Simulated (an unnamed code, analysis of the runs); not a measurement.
# Scatterers in a linear Cu chain, part 2 of 3

Which defect blocks the current most, and in which spin?

unnamed code; DFT LDA, plane waves, PAW; relaxation of a chain's period (the session's first sound run).

So far, conductance of the junction (G₀): step 5 (transmission between the leads, 13 atoms, spin none) 0.658.

### Step 6. Landauer integrals

This step: Landauer integrals over the computed T(E), interpolated linearly between its energies (analysis of the runs above).

Conductance and thermopower are moments of T(E) over the thermal window; sliding the window along E stands for a gate that leaves T(E) rigid.

Numbers from this step:

```
conductance at 300 K, interpolated from T(E) : 0.6635 G₀
thermopower at 300 K                         : 14.63 μV/K
Lorenz number over L0                        : 1.103
```

T(E) held rigid; rough near sharp steps of T(E). The conductance at 300 K by shift of the leads' level:

shift of the leads' level (eV), conductance at 300 K (G₀) and a bar from the least value:
```
    -1.65       1.30 ##############################
    -1.55       1.24 ############################
    -1.45       0.83 ##############
    -1.40       0.51 ###
    -1.30       0.46 ##
    -1.20       1.10 #######################
    -1.10       1.14 #########################
    -1.05       1.14 #########################
    -0.95       1.11 ########################
    -0.85       1.01 ####################
    -0.75       0.91 #################
    -0.65       0.88 ################
    -0.60       0.90 #################
    -0.50       0.98 ###################
    -0.40       1.06 ######################
    -0.30       1.10 #######################
    -0.20       1.09 #######################
    -0.15       1.04 #####################
    -0.05       0.77 ############
     0.05       0.63 #######
     0.15       0.59 ######
     0.20       0.57 ######
     0.30       0.54 #####
     0.40       0.51 ####
     0.50       0.49 ###
     0.60       0.47 ##
     0.65       0.46 ##
     0.75       0.45 #
     0.85       0.44 #
     0.95       0.43 #
     1.05       0.43 #
     1.10       0.43 #
     1.20       0.42 #
     1.30       0.42 
     1.40       0.42 
     1.45       0.41 
     1.55       0.41 
     1.65       0.41
```

T(E) held rigid; rough near sharp steps of T(E). Thermopower at 300 K against shift of the leads' level:

shift of the leads' level (eV), thermopower at 300 K (μV/K) and a bar from the least value:
```
    -1.65        5.5 ################
    -1.55        7.5 #################
    -1.45       56.8 ############################
    -1.40       64.2 ##############################
    -1.30      -62.0 
    -1.20      -21.5 ##########
    -1.10        0.1 ###############
    -1.05        0.0 ###############
    -0.95        4.4 ################
    -0.85        8.5 #################
    -0.75        5.6 ################
    -0.65       -1.7 ##############
    -0.60       -4.6 ##############
    -0.50       -6.2 #############
    -0.40       -4.1 ##############
    -0.30       -1.2 ##############
    -0.20        3.8 ################
    -0.15       10.7 #################
    -0.05       26.2 #####################
     0.05        6.7 ################
     0.15        4.2 ################
     0.20        4.1 ################
     0.30        3.9 ################
     0.40        3.6 ################
     0.50        3.1 ###############
     0.60        2.6 ###############
     0.65        2.4 ###############
     0.75        1.9 ###############
     0.85        1.5 ###############
     0.95        1.1 ###############
     1.05        0.8 ###############
     1.10        0.7 ###############
     1.20        0.6 ###############
     1.30        0.5 ###############
     1.40        0.5 ###############
     1.45        0.6 ###############
     1.55        0.7 ###############
     1.65        0.8 ###############
```

The two levels move by half the bias each and T(E) is held rigid. Current from the zero-bias T(E) against bias:

| bias (V) | current from the zero-bias T(E) (μA) |
| --- | --- |
| 0.000 | 0 |
| 0.100 | 5.23 |
| 0.200 | 10.9 |
| 0.300 | 17.1 |
| 0.400 | 23.5 |
| 0.500 | 29.9 |
| 0.600 | 36.3 |
| 0.700 | 42.6 |
| 0.800 | 48.8 |
| 0.900 | 54.8 |
| 1.000 | 60.6 |
| 1.100 | 66.2 |
| 1.200 | 71.6 |
| 1.300 | 76.8 |
| 1.400 | 82.0 |
| 1.500 | 87.3 |
| 1.600 | 92.6 |
| 1.700 | 98.1 |
| 1.800 | 104 |
| 1.900 | 110 |
| 2.000 | 116 |

By hand, Mott's formula: S = −(π²k²T/3e) d ln T/dE, and π²k²T/3e = 7.33 μV/K × eV at 300 K. The computed T is 0.861 at -0.075 eV and 0.618 at +0.065 eV, so d ln T/dE ≈ -2.37 per eV and S ≈ 17.4 μV/K, against 14.6 from the integrals.

The thermopower is 14.6 μV/K. The Lorenz ratio is 1.10, where the Wiedemann-Franz law gives 1. Moving the level by up to 0.1 eV either way gives 4.6 to 26 μV/K.

### Step 7. Relaxing the junction, 13 atoms, spin collinear

This step: DFT LDA, plane waves, PAW; relaxation of a junction in a chain, ends held (unnamed code).

System of this step: linear Cu chain, two Cu replaced by Re, 3 periods apart. The cell holds 13 atoms: 11 Cu and 2 Re. Its edges and angles: a = 7.500 Å, b = 7.500 Å, c = 29.477 Å, α = 90.0°, β = 90.0°, γ = 90.0°. Regions: held atoms, 8 atoms (8 Cu); free atoms, 5 atoms (3 Cu and 2 Re). Vacuum lies along a and b. The structure's axis is c.

5 atoms at the defect are free to relax, while 8 stay where the perfect chain has them, so that the ends still repeat as a lead.

Contents of input.yaml:

```yaml
crystal:
  lattice:
    - [7.5, 0.0, 0.0]
    - [0.0, 7.5, 0.0]
    - [0.0, 0.0, 29.4765090836]
  atoms:
    - { symbol: Cu, position: [0.5, 0.5, 0.0] }
    - { symbol: Cu, position: [0.5, 0.5, 0.075138083] }
    - { symbol: Cu, position: [0.5, 0.5, 0.150276166] }
    - { symbol: Cu, position: [0.5, 0.5, 0.22541425] }
    - { symbol: Cu, position: [0.5, 0.5, 0.300552333] }
    - { symbol: Re, position: [0.5, 0.5, 0.381491646], spin: 2.0 }
    - { symbol: Cu, position: [0.5, 0.5, 0.462430958] }
    - { symbol: Cu, position: [0.5, 0.5, 0.537569042] }
    - { symbol: Re, position: [0.5, 0.5, 0.618508354], spin: 2.0 }
    - { symbol: Cu, position: [0.5, 0.5, 0.699447667] }
    - { symbol: Cu, position: [0.5, 0.5, 0.77458575] }
    - { symbol: Cu, position: [0.5, 0.5, 0.849723834] }
    - { symbol: Cu, position: [0.5, 0.5, 0.924861917] }
magnetization:
  spin_polarized: true
kpoints:
  mp_grid: { grid: [1, 1, 3] }
scf:
  occupations: { method: fermi_dirac, width: 0.05 }
hamiltonian:
  xc: lda
relax:
  constraints: [{ sites: [0, 1, 2, 3, 9, 10, 11, 12] }]
  f_tol: 0.03
  max_steps: 40
```

The run is started by

```
dft run input.yaml --threads 4 --pin off --max-ram 8192MiB --backend cpu --events-out ev --progress --plain --runs-dir out
```

Run time: 81 s. Hardware: 4 threads of Intel Xeon 6975P-C (Granite Rapids), shared host; peak memory 3.8 GiB; 4.1 min of CPU time.

The steps of the relaxation:

| step | energy less that of the first step (eV) | largest force component (eV/Å) |
| --- | --- | --- |
| 1 | 0.0000 | 0.5911 |
| 2 | -0.0257 | 0.3495 |
| 3 | -0.0366 | 0.0390 |
| 4 | -0.0367 | 0.0020 |

The atoms that moved most (Å):

| atom | dx | dy | dz | length |
| --- | --- | --- | --- | --- |
| Cu8 | 0.000 | 0.000 | 0.059 | 0.059 |
| Cu5 | 0.000 | 0.000 | 0.041 | 0.041 |
| Re9 | 0.000 | 0.000 | 0.039 | 0.039 |
| Cu7 | 0.000 | 0.000 | -0.019 | 0.019 |

The relaxed structure:

```cif
data_structure
_symmetry_space_group_name_H-M 'P 1'
_symmetry_Int_Tables_number 1
_cell_length_a 7.5000
_cell_length_b 7.5000
_cell_length_c 29.4765
_cell_angle_alpha 90.000
_cell_angle_beta 90.000
_cell_angle_gamma 90.000
_cell_volume 1658.05
loop_
_atom_site_label
_atom_site_type_symbol
_atom_site_fract_x
_atom_site_fract_y
_atom_site_fract_z
_atom_site_occupancy
Cu1 Cu 0.50000 0.50000 0.00000 1
Cu2 Cu 0.50000 0.50000 0.07514 1
Cu3 Cu 0.50000 0.50000 0.15028 1
Cu4 Cu 0.50000 0.50000 0.22541 1
Cu5 Cu 0.50000 0.50000 0.30195 1
Re6 Re 0.50000 0.50000 0.38153 1
Cu7 Cu 0.50000 0.50000 0.46180 1
Cu8 Cu 0.50000 0.50000 0.53958 1
Re9 Re 0.50000 0.50000 0.61984 1
Cu10 Cu 0.50000 0.50000 0.69945 1
Cu11 Cu 0.50000 0.50000 0.77459 1
Cu12 Cu 0.50000 0.50000 0.84972 1
Cu13 Cu 0.50000 0.50000 0.92486 1
```

Numbers from this step:

```
energy at zero smearing : -93285.2818 eV
total moment            : 0 μB
absolute moment         : 10.14 μB
```

Site moment by atom:

| atom | site moment (μB) |
| --- | --- |
| Cu1 | 0.00 |
| Cu2 | 0.00 |
| Cu3 | 0.01 |
| Cu4 | 0.05 |
| Cu5 | 0.27 |
| Re6 | 2.67 |
| Cu7 | 0.22 |
| Cu8 | -0.22 |
| Re9 | -2.67 |
| Cu10 | -0.26 |
| Cu11 | -0.06 |
| Cu12 | -0.01 |
| Cu13 | 0.00 |

The largest force component on a free atom ends at 0.002 eV/Å, under the limit of 0.03. The first Re ends nearest to Cu at 2.35 Å and Cu at 2.37 Å; its sphere holds +2.67 μB.

### Step 8. Transmission between the leads, 13 atoms, spin collinear

This step: DFT LDA, plane waves, PAW; transmission of a junction in a chain (unnamed code).

The transmission is computed for this geometry, now with spin, unlike the transmission run before, since moments are present or seeded here.

Contents of input.yaml:

```yaml
crystal:
  lattice:
    - [7.5, 0.0, 0.0]
    - [0.0, 7.5, 0.0]
    - [0.0, 0.0, 29.4765090836]
  atoms:
    - { symbol: Cu, position: [0.5, 0.5, 0.0] }
    - { symbol: Cu, position: [0.5, 0.5, 0.075138083] }
    - { symbol: Cu, position: [0.5, 0.5, 0.150276166] }
    - { symbol: Cu, position: [0.5, 0.5, 0.22541425] }
    - { symbol: Cu, position: [0.5, 0.5, 0.3019467881], spin: 0.27 }
    - { symbol: Re, position: [0.5, 0.5, 0.3815342194], spin: 2.67 }
    - { symbol: Cu, position: [0.5, 0.5, 0.4617978834], spin: 0.22 }
    - { symbol: Cu, position: [0.5, 0.5, 0.539576118], spin: -0.22 }
    - { symbol: Re, position: [0.5, 0.5, 0.6198352258], spin: -2.67 }
    - { symbol: Cu, position: [0.5, 0.5, 0.699447667] }
    - { symbol: Cu, position: [0.5, 0.5, 0.77458575] }
    - { symbol: Cu, position: [0.5, 0.5, 0.849723834] }
    - { symbol: Cu, position: [0.5, 0.5, 0.924861917] }
magnetization:
  spin_polarized: true
kpoints:
  mp_grid: { grid: [1, 1, 5] }
scf:
  occupations: { method: fermi_dirac, width: 0.05 }
hamiltonian:
  xc: lda
output:
  transmission:
    e_range: [-2, 2]
    de: 0.035
    kmesh: [1, 1]
    reduced_basis: true
    leads: [[12, 0]]
  dos: { projected: true, e_range: [-4, 3] }
  write_potential: true
  write_density: true
  volumetric_format: npy
```

Elapsed: 1.7 min, on 4 threads; peak memory 5 GiB; 6.2 min of CPU time.

This step gave:

```yaml
energy_at_zero_smearing: -93285.2649 eV
transmission_at_the_energy_nearest_the_fermi_level_spin_up: 0.9948
transmission_at_the_energy_nearest_the_fermi_level_spin_down: 0.9935
channels_at_the_energy_nearest_the_fermi_level_spin_up: 1
channels_at_the_energy_nearest_the_fermi_level_spin_down: 1
step_of_the_lead_s_hamiltonian: 45.2 meV
conductance_of_the_junction: 0.9940 G₀
```

Table of transmission by energy, zero at the Fermi level:

| energy (eV) | spin up | spin down |
| --- | --- | --- |
| -2.000 | 0.308 | 0.342 |
| -1.895 | 0.211 | 0.243 |
| -1.790 | 0.0439 | 0.0536 |
| -1.685 | 0.106 | 0.106 |
| -1.615 | 0.122 | 0.117 |
| -1.510 | 0.537 | 0.469 |
| -1.475 | 0.815 | 0.781 |
| -1.405 | 0.342 | 0.301 |
| -1.300 | 0.181 | 0.107 |
| -1.195 | 0.689 | 0.690 |
| -1.090 | 0.897 | 0.878 |
| -0.985 | 1.05 | 1.01 |
| -0.915 | 1.08 | 1.04 |
| -0.810 | 1.04 | 1.02 |
| -0.705 | 1.01 | 1.00 |
| -0.600 | 0.997 | 0.993 |
| -0.495 | 0.992 | 0.990 |
| -0.390 | 0.992 | 0.988 |
| -0.285 | 0.992 | 0.988 |
| -0.215 | 0.993 | 0.989 |
| -0.110 | 0.994 | 0.991 |
| -0.005 | 0.995 | 0.994 |
| 0.100 | 0.994 | 0.994 |
| 0.205 | 0.993 | 0.993 |
| 0.310 | 0.992 | 0.993 |
| 0.415 | 0.991 | 0.992 |
| 0.485 | 0.990 | 0.990 |
| 0.590 | 0.996 | 0.995 |
| 0.695 | 0.994 | 0.994 |
| 0.800 | 0.995 | 0.995 |
| 0.905 | 0.996 | 0.996 |
| 1.010 | 0.997 | 0.997 |
| 1.115 | 0.998 | 0.998 |
| 1.185 | 0.998 | 0.998 |
| 1.290 | 0.999 | 0.999 |
| 1.395 | 0.999 | 0.999 |
| 1.500 | 0.999 | 1.000 |
| 1.605 | 0.999 | 0.999 |
| 1.710 | 0.998 | 0.999 |
| 1.815 | 0.998 | 0.998 |
| 1.885 | 0.997 | 0.998 |

Open channels of the lead against energy, zero at the Fermi level:

| energy (eV) | spin up | spin down |
| --- | --- | --- |
| -2.00 | 1 | 1 |
| -1.90 | 3 | 3 |
| -1.79 | 3 | 3 |
| -1.69 | 3 | 3 |
| -1.58 | 3 | 3 |
| -1.48 | 3 | 3 |
| -1.37 | 3 | 3 |
| -1.23 | 3 | 3 |
| -1.12 | 4 | 4 |
| -1.02 | 4 | 4 |
| -0.92 | 6 | 6 |
| -0.81 | 6 | 6 |
| -0.70 | 6 | 6 |
| -0.60 | 6 | 6 |
| -0.49 | 4 | 4 |
| -0.39 | 4 | 4 |
| -0.28 | 4 | 4 |
| -0.18 | 4 | 4 |
| -0.07 | 3 | 3 |
| -0.01 | 1 | 1 |
| 0.07 | 1 | 1 |
| 0.17 | 1 | 1 |
| 0.28 | 1 | 1 |
| 0.38 | 1 | 1 |
| 0.48 | 1 | 1 |
| 0.59 | 1 | 1 |
| 0.69 | 1 | 1 |
| 0.80 | 1 | 1 |
| 0.91 | 1 | 1 |
| 1.01 | 1 | 1 |
| 1.11 | 1 | 1 |
| 1.22 | 1 | 1 |
| 1.36 | 1 | 1 |
| 1.47 | 1 | 1 |
| 1.57 | 1 | 1 |
| 1.68 | 1 | 1 |
| 1.78 | 1 | 1 |
| 1.89 | 1 | 1 |
| 1.99 | 1 | 1 |

Projected DOS an atom over height of the atomic layer and energy from the Fermi level. Layers: Cu Cu Cu Cu Cu Re Cu Cu Re Cu Cu Cu Cu (hydrogen named only where alone); broadened by a Gaussian of 0.15 eV, since few k-points sample the long cell.

Ten even steps from '0' (0.0 states/eV) to '9' (11.2 states/eV), each cell a mean:
```
0000000000000
0000000000000
0000050050000
0000070070000
0000020020000
1100000000000
3321000000123
4553000000255
7787000000687
7769121121967
3435121121534
1213222222312
2222636636222
2221627716122
1110426524011
0000412213000
0000413314000
0000101101000
0000111111000
0000111111000
0000000000000
0000000000000
```
Columns: height of the atomic layer (Å) from 0 to 27.3; rows upwards: energy from the Fermi level (eV) from -3.98 to 1.47.

The conductance is 0.994 G₀, with 1 spin-up and 1 spin-down channels open in the lead. The lead's Hamiltonian steps by 45.2 meV, which the program calls too much for a lead.

### Step 9. Landauer integrals

This step: Landauer integrals over the computed T(E), interpolated linearly between its energies (analysis of the runs above).

Numbers from this step:

```yaml
conductance_at_300_k_interpolated_from_t_e: 0.9941 G₀
thermopower_at_300_k: -0.01869 μV/K
lorenz_number_over_l0: 0.9989
spin_polarisation_of_the_transmission: 0.06417 %
```

T(E) held rigid; rough near sharp steps of T(E). The conductance at 300 K by shift of the leads' level:

shift of the leads' level (eV), conductance at 300 K (G₀) and a bar from the least value:
```
     -1.6       0.17 
     -1.4       0.36 #######
     -1.2       0.52 ############
     -1.0       1.00 #############################
     -0.8       1.03 ##############################
     -0.6       1.00 #############################
     -0.4       0.99 #############################
     -0.2       0.99 #############################
      0.0       0.99 #############################
      0.2       0.99 #############################
      0.4       0.99 #############################
      0.6       0.99 #############################
      0.8       0.99 #############################
      1.0       1.00 #############################
      1.2       1.00 #############################
      1.4       1.00 #############################
      1.6       1.00 #############################
```

T(E) held rigid; rough near sharp steps of T(E). Table of thermopower at 300 K by shift of the leads' level:

| shift of the leads' level (eV) | thermopower at 300 K (μV/K) |
| --- | --- |
| -1.6 | -74.7 |
| -1.4 | 59.1 |
| -1.2 | -68.9 |
| -1.0 | -7.11 |
| -0.8 | 1.98 |
| -0.6 | 0.467 |
| -0.4 | 0.0396 |
| -0.2 | -0.0911 |
| 0.0 | -0.0187 |
| 0.2 | 0.0518 |
| 0.4 | 0.129 |
| 0.6 | -0.687 |
| 0.8 | -0.0518 |
| 1.0 | -0.0679 |
| 1.2 | -0.0513 |
| 1.4 | -0.0167 |
| 1.6 | 0.0234 |

The two levels move by half the bias each and T(E) is held rigid. Table of current from the zero-bias T(E) by bias:

| bias (V) | current from the zero-bias T(E) (μA) |
| --- | --- |
| 0.000 | 0 |
| 0.100 | 7.70 |
| 0.200 | 15.4 |
| 0.300 | 23.1 |
| 0.400 | 30.8 |
| 0.500 | 38.5 |
| 0.600 | 46.2 |
| 0.700 | 53.8 |
| 0.800 | 61.5 |
| 0.900 | 69.2 |
| 1.000 | 76.9 |
| 1.100 | 84.5 |
| 1.200 | 92.2 |
| 1.300 | 99.9 |
| 1.400 | 108 |
| 1.500 | 115 |
| 1.600 | 123 |
| 1.700 | 131 |
| 1.800 | 139 |
| 1.900 | 147 |
| 2.000 | 155 |

The thermopower is -0.0187 μV/K. The Lorenz ratio is 1.00, where the Wiedemann-Franz law gives 1. Moving the level by up to 0.1 eV either way gives -0.15 to 0.036 μV/K.

### Step 10. Relaxing the junction, 14 atoms, spin collinear

This step: DFT LDA, plane waves, PAW; relaxation of a junction in a chain, ends held (unnamed code).

System of this step: linear Cu chain, N set into the chain. The cell holds 14 atoms: 13 Cu and 1 N. Its edges and angles: a = 7.500 Å, b = 7.500 Å, c = 30.194 Å, α = 90.0°, β = 90.0°, γ = 90.0°. Regions: held atoms, 7 atoms (7 Cu); free atoms, 7 atoms (6 Cu and 1 N). Vacuum lies along a and b. The structure's axis is c.

7 atoms at the defect are free to relax, while 7 stay where the perfect chain has them, so that the ends still repeat as a lead.

Contents of input.yaml:

```yaml
crystal:
  lattice:
    - [7.5, 0.0, 0.0]
    - [0.0, 7.5, 0.0]
    - [0.0, 0.0, 30.1943090836]
  atoms:
    - { symbol: Cu, position: [0.5, 0.5, 0.0] }
    - { symbol: Cu, position: [0.5, 0.5, 0.073351849] }
    - { symbol: Cu, position: [0.5, 0.5, 0.146703697] }
    - { symbol: Cu, position: [0.5, 0.5, 0.220055546] }
    - { symbol: Cu, position: [0.5, 0.5, 0.293407395] }
    - { symbol: Cu, position: [0.5, 0.5, 0.366759243] }
    - { symbol: Cu, position: [0.5, 0.5, 0.440111092] }
    - { symbol: Cu, position: [0.5, 0.5, 0.559888908] }
    - { symbol: Cu, position: [0.5, 0.5, 0.633240757] }
    - { symbol: Cu, position: [0.5, 0.5, 0.706592605] }
    - { symbol: Cu, position: [0.5, 0.5, 0.779944454] }
    - { symbol: Cu, position: [0.5, 0.5, 0.853296303] }
    - { symbol: Cu, position: [0.5, 0.5, 0.926648151] }
    - { symbol: "N", position: [0.5, 0.5, 0.503980744], spin: 0.3 }
magnetization:
  spin_polarized: true
kpoints:
  mp_grid: { grid: [1, 1, 2] }
scf:
  occupations: { method: fermi_dirac, width: 0.05 }
hamiltonian:
  xc: lda
relax:
  constraints: [{ sites: [0, 1, 2, 3, 10, 11, 12] }]
  f_tol: 0.03
  max_steps: 40
```

It took 61 s on 4 threads; peak memory 3.7 GiB.

The steps of the relaxation:

| step | energy less that of the first step (eV) | largest force component (eV/Å) |
| --- | --- | --- |
| 1 | 0.0000 | 2.7664 |
| 2 | -0.2192 | 2.1307 |
| 3 | -0.3784 | 0.0404 |
| 4 | -0.3785 | 0.0392 |
| 5 | -0.3785 | 0.0263 |

The run keeps the 8 symmetry operations that it works with, so distortions that break them were not tested.

The atoms that moved most (Å):

| atom | dx | dy | dz | length |
| --- | --- | --- | --- | --- |
| N14 | 0.000 | 0.000 | -0.121 | 0.121 |
| Cu8 | 0.000 | 0.000 | -0.105 | 0.105 |
| Cu7 | 0.000 | 0.000 | 0.104 | 0.104 |
| Cu9 | 0.000 | 0.000 | -0.071 | 0.071 |
| Cu6 | 0.000 | 0.000 | 0.069 | 0.069 |
| Cu5 | 0.000 | 0.000 | 0.026 | 0.026 |
| Cu10 | 0.000 | 0.000 | -0.026 | 0.026 |

The relaxed structure:

```cif
data_structure
_symmetry_space_group_name_H-M 'P 1'
_symmetry_Int_Tables_number 1
_cell_length_a 7.5000
_cell_length_b 7.5000
_cell_length_c 30.1943
_cell_angle_alpha 90.000
_cell_angle_beta 90.000
_cell_angle_gamma 90.000
_cell_volume 1698.43
loop_
_atom_site_label
_atom_site_type_symbol
_atom_site_fract_x
_atom_site_fract_y
_atom_site_fract_z
_atom_site_occupancy
Cu1 Cu 0.50000 0.50000 0.00000 1
Cu2 Cu 0.50000 0.50000 0.07335 1
Cu3 Cu 0.50000 0.50000 0.14670 1
Cu4 Cu 0.50000 0.50000 0.22006 1
Cu5 Cu 0.50000 0.50000 0.29428 1
Cu6 Cu 0.50000 0.50000 0.36905 1
Cu7 Cu 0.50000 0.50000 0.44355 1
Cu8 Cu 0.50000 0.50000 0.55641 1
Cu9 Cu 0.50000 0.50000 0.63089 1
Cu10 Cu 0.50000 0.50000 0.70575 1
Cu11 Cu 0.50000 0.50000 0.77994 1
Cu12 Cu 0.50000 0.50000 0.85330 1
Cu13 Cu 0.50000 0.50000 0.92665 1
N14 N 0.50000 0.50000 0.49997 1
```

Numbers from this step:

```
energy at zero smearing : -85562.4270 eV
total moment            : 1.752 μB
absolute moment         : 2.400 μB
```

Site moment by atom:

| atom | site moment (μB) |
| --- | --- |
| Cu1 | -0.032 |
| Cu2 | -0.033 |
| Cu3 | -0.033 |
| Cu4 | -0.031 |
| Cu5 | -0.019 |
| Cu6 | 0.046 |
| Cu7 | 0.280 |
| Cu8 | 0.280 |
| Cu9 | 0.046 |
| Cu10 | -0.019 |
| Cu11 | -0.031 |
| Cu12 | -0.033 |
| Cu13 | -0.033 |
| N14 | 0.767 |

The largest force component on a free atom ends at 0.026 eV/Å, under the limit of 0.03. N ends nearest to Cu at 1.70 Å and Cu at 1.70 Å; its sphere holds +0.77 μB.

(Continued in part 3 of 3.)

[Logs are printed without paths, hosts, clocks, repeated set-up lines and the standing remarks that a program may print on its own settings, such as how far it seeks lower states.]

[Hosts, paths, dates, database ids (printed as entryN), source tags and the programs' standing remarks are cut or masked in the printed files.]
